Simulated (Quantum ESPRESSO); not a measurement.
# How a distortion at fixed volume moves the moments of EuO, part 2 of 2

Wanted: the trend of the moments of EuO with a distortion at fixed volume.

Quantum ESPRESSO 7.5; PBE with U = 6 eV on Eu f (atomic projectors); plane waves with SSSP 1.3 efficiency PBE potentials, no spin-orbit coupling.

So far, absolute magnetization (μB): step 2 (factor along z 0.92, ferro +) 7.21.

**4. Factor along z 0.92, no spin polarisation**

File pw.in:

```
&CONTROL
  calculation = 'scf'
  prefix = 'pwscf'
  outdir = './tmp'
  pseudo_dir = './pseudo'
  disk_io = 'nowf'
  tprnfor = .true.
  tstress = .true.
/
&SYSTEM
  ibrav = 0
  celldm(1) = 8
  nat = 2
  ntyp = 2
  ecutwfc = 55
  ecutrho = 440
  nbnd = 18
  occupations = 'smearing'
  smearing = 'fd'
  degauss = 0.00367493
/
&ELECTRONS
  conv_thr = 4d-09
  electron_maxstep = 150
  mixing_beta = 0.3
/
ATOMIC_SPECIES
Eu    151.9640 Eu.paw.z_17.atompaw.wentzcovitch.v1.2.upf
O      15.9990 O.pbe-n-kjpaw_psl.0.1.UPF
CELL_PARAMETERS alat
   0.0000000000000    0.6334114804836    0.5589431931418
   0.6334114804836    0.0000000000000    0.5589431931418
   0.6334114804836    0.6334114804836    0.0000000000000
ATOMIC_POSITIONS crystal
Eu      0.0000000000    0.0000000000    0.0000000000
O       0.5000000000    0.5000000000    0.5000000000
K_POINTS automatic
8 8 8 0 0 0
HUBBARD {atomic}
U Eu-4f 6.0000
```

Command:

```
OMP_NUM_THREADS=1 mpirun -n 4 pw.x -nk 4 -in pw.in > pw.out
```

What it wrote:

```text
     [... lines left out ...]
Program PWSCF v.7.5 starts
     [... lines left out ...]
     number of atoms/cell      =            2
     [... lines left out ...]
     number of electrons       =        23.00
     number of Kohn-Sham states=           18
     kinetic-energy cutoff     =      55.0000  Ry
     charge density cutoff     =     440.0000  Ry
     scf convergence threshold =      4.0E-09
     [... lines left out ...]
     16 Sym. Ops., with inversion, found
     [... lines left out ...]
     number of k points=    59  Fermi-Dirac smearing, width (Ry)=  0.0037
     [... lines left out ...]
     iteration # 14     ecut=    55.00 Ry     beta= 0.30
     [... lines left out ...]
     Tr[ns(  1)] =   6.77338
     [... lines left out ...]
     the Fermi energy is    14.2396 ev
!    total energy              =    -683.62439305 Ry
     [... lines left out ...]
     estimated scf accuracy    <          8.4E-10 Ry
     smearing contrib. (-TS)   =      -0.00581944 Ry
     [... lines left out ...]
     convergence has been achieved in  14 iterations
     [... lines left out ...]
     Total force =     0.000000     Total SCF correction =     0.000000
     [... lines left out ...]
          total   stress  (Ry/bohr**3)                   (kbar)     P=      -32.26
     [... lines left out ...]
```

Elapsed: 22 s, on 4 MPI ranks of Arm Neoverse V1, shared host; peak memory 0.63 GiB.

Numbers from this step:

| Property | Result |
| --- | --- |
| smearing term TS | 0.07918 eV |
| pressure | -3.226 GPa |
| final state | non-magnetic (no spin polarisation) |

**5. Factor along z 1.08, ferro +**

Changes to pw.in since step 4:

```diff
@@ -16,3 +16,3 @@
   ecutrho = 440
-  nbnd = 18
+  nbnd = 22
   occupations = 'smearing'
@@ -20,2 +20,5 @@
   degauss = 0.00367493
+  nspin = 2
+  starting_magnetization(1) = 0.4118
+  starting_magnetization(2) = 0
 /
@@ -30,5 +33,5 @@
 CELL_PARAMETERS alat
-   0.0000000000000    0.6334114804836    0.5589431931418
-   0.6334114804836    0.0000000000000    0.5589431931418
-   0.6334114804836    0.6334114804836    0.0000000000000
+   0.0000000000000    0.5846123243164    0.6561507049926
+   0.5846123243164    0.0000000000000    0.6561507049926
+   0.5846123243164    0.5846123243164    0.0000000000000
 ATOMIC_POSITIONS crystal
```

What it wrote:

```text
     [... lines left out ...]
Program PWSCF v.7.5 starts
     [... lines left out ...]
     number of atoms/cell      =            2
     [... lines left out ...]
     number of electrons       =        23.00
     number of Kohn-Sham states=           22
     kinetic-energy cutoff     =      55.0000  Ry
     charge density cutoff     =     440.0000  Ry
     scf convergence threshold =      4.0E-09
     [... lines left out ...]
     16 Sym. Ops., with inversion, found
     [... lines left out ...]
     number of k points=    59  Fermi-Dirac smearing, width (Ry)=  0.0037
     [... lines left out ...]
     iteration # 12     ecut=    55.00 Ry     beta= 0.30
     [... lines left out ...]
     Magnetic moment per site  (integrated on atomic sphere of radius R)
     atom   1 (R=0.241)  charge= 13.6040  magn=  6.6823
     atom   2 (R=0.241)  charge=  6.3533  magn= -0.0949
     [... lines left out ...]
     Tr[ns(  1)] (up, down, total) =   6.89565  0.02418  6.91982
     [... lines left out ...]
     the Fermi energy is    13.3941 ev
!    total energy              =    -684.41723324 Ry
     [... lines left out ...]
     estimated scf accuracy    <          1.7E-09 Ry
     smearing contrib. (-TS)   =      -0.00007227 Ry
     [... lines left out ...]
     total magnetization       =     7.00 Bohr mag/cell
     absolute magnetization    =     7.21 Bohr mag/cell
     convergence has been achieved in  12 iterations
     [... lines left out ...]
     Total force =     0.000000     Total SCF correction =     0.000000
     [... lines left out ...]
          total   stress  (Ry/bohr**3)                   (kbar)     P=       40.94
     [... lines left out ...]
```

The job ended after 43 s (4 MPI ranks; peak memory 0.7 GiB; 2.9 min of CPU time).

This step gave:

| Property | Result |
| --- | --- |
| smearing term TS | 9.83e-4 eV |
| pressure | 4.094 GPa |
| magnetization | 7 μB |
| absolute magnetization | 7.211 μB |
| final state | ferromagnetic |
| largest moment | 6.682 μB |

**6. Trends**

The runs not shown differ from these in the moved quantity alone.

States, by row:

```tsv
tetragonal	ferro +	antiferro q=(0,0,1/2) +-	no spin polarisation
0.92	ferromagnetic	antiferromagnetic	non-magnetic
0.95	ferromagnetic	antiferromagnetic	non-magnetic
0.98	ferromagnetic	antiferromagnetic	non-magnetic
1	ferromagnetic	antiferromagnetic	-
1.02	ferromagnetic	antiferromagnetic	non-magnetic
1.05	ferromagnetic	antiferromagnetic	non-magnetic
1.08	ferromagnetic	antiferromagnetic	non-magnetic
```

The largest site moment by tetragonal:

```tsv
tetragonal (factor)	ferro + (μB)	antiferro q=(0,0,1/2) +- (μB)
0.9200	6.63	6.62
0.9500	6.67	6.66
0.9800	6.71	6.70
1.0000	6.73	6.72
1.0200	6.72	6.71
1.0500	6.70	6.69
1.0800	6.68	6.67
```

Table of energy less that of the parallel start by tetragonal; values in meV a seeded atom:

```tsv
tetragonal (factor)	antiferro q=(0,0,1/2) +-	no spin polarisation
0.9200	35.2	10720
0.9500	31.8	10779
0.9800	30.1	10773
1.0000	29.8	-
1.0200	30.1	9672
1.0500	31.4	9683
1.0800	33.4	9644
```

Energy over the lowest against tetragonal; values in meV an atom:

```tsv
tetragonal (factor)	ferro +	antiferro q=(0,0,1/2) +-	no spin polarisation
0.9200	96.2	114	5456
0.9500	33.8	49.7	5423
0.9800	4.91	20.0	5392
1.0000	0	14.9	-
1.0200	4.41	19.5	4840
1.0500	25.8	41.5	4867
1.0800	62.4	79.1	4884
```

**7. Results**

| Quantity | Value |
| --- | --- |
| moment, parallel start | 6.63 to 6.73 μB |
| states met from these starts | antiferromagnetic and ferromagnetic |

**Reading.** The moment of the parallel start goes from 6.63 μB at 0.92 to 6.68 μB at 1.08, by way of 6.73 μB. The net moment of the cell goes from 7 to 7 μB. The radius of the spheres follows the nearest distance, so part of the change of the site moments is the spheres'. The energy against the spinless run jumps between two points, so runs change to another solution there. The largest moment of the start antiferro q=(0,0,1/2) +- lies between 6.62 and 6.72 μB. Dashes mark runs that did not finish or were not started for lack of time. The start antiferro q=(0,0,1/2) +- lies over the parallel one at every finished point, by 29.8 to 35.2 meV a seeded atom. The 4f shell is half filled, so the spin-only picture is fair.

[Logs and program files are shortened in this print: banners, set-up blocks, solver, clock and traceback lines can be left out without a mark of their own.]

[Logs are printed without paths, hosts, clocks, repeated set-up lines and the standing remarks that a program may print on its own settings, such as how far it seeks lower states.]

[Hosts, paths, dates, database ids (printed as entryN), source tags and the programs' standing remarks are cut or masked in the printed files.]

[Where a cell is said to come from a database of computed structures, the database is the Materials Project.]
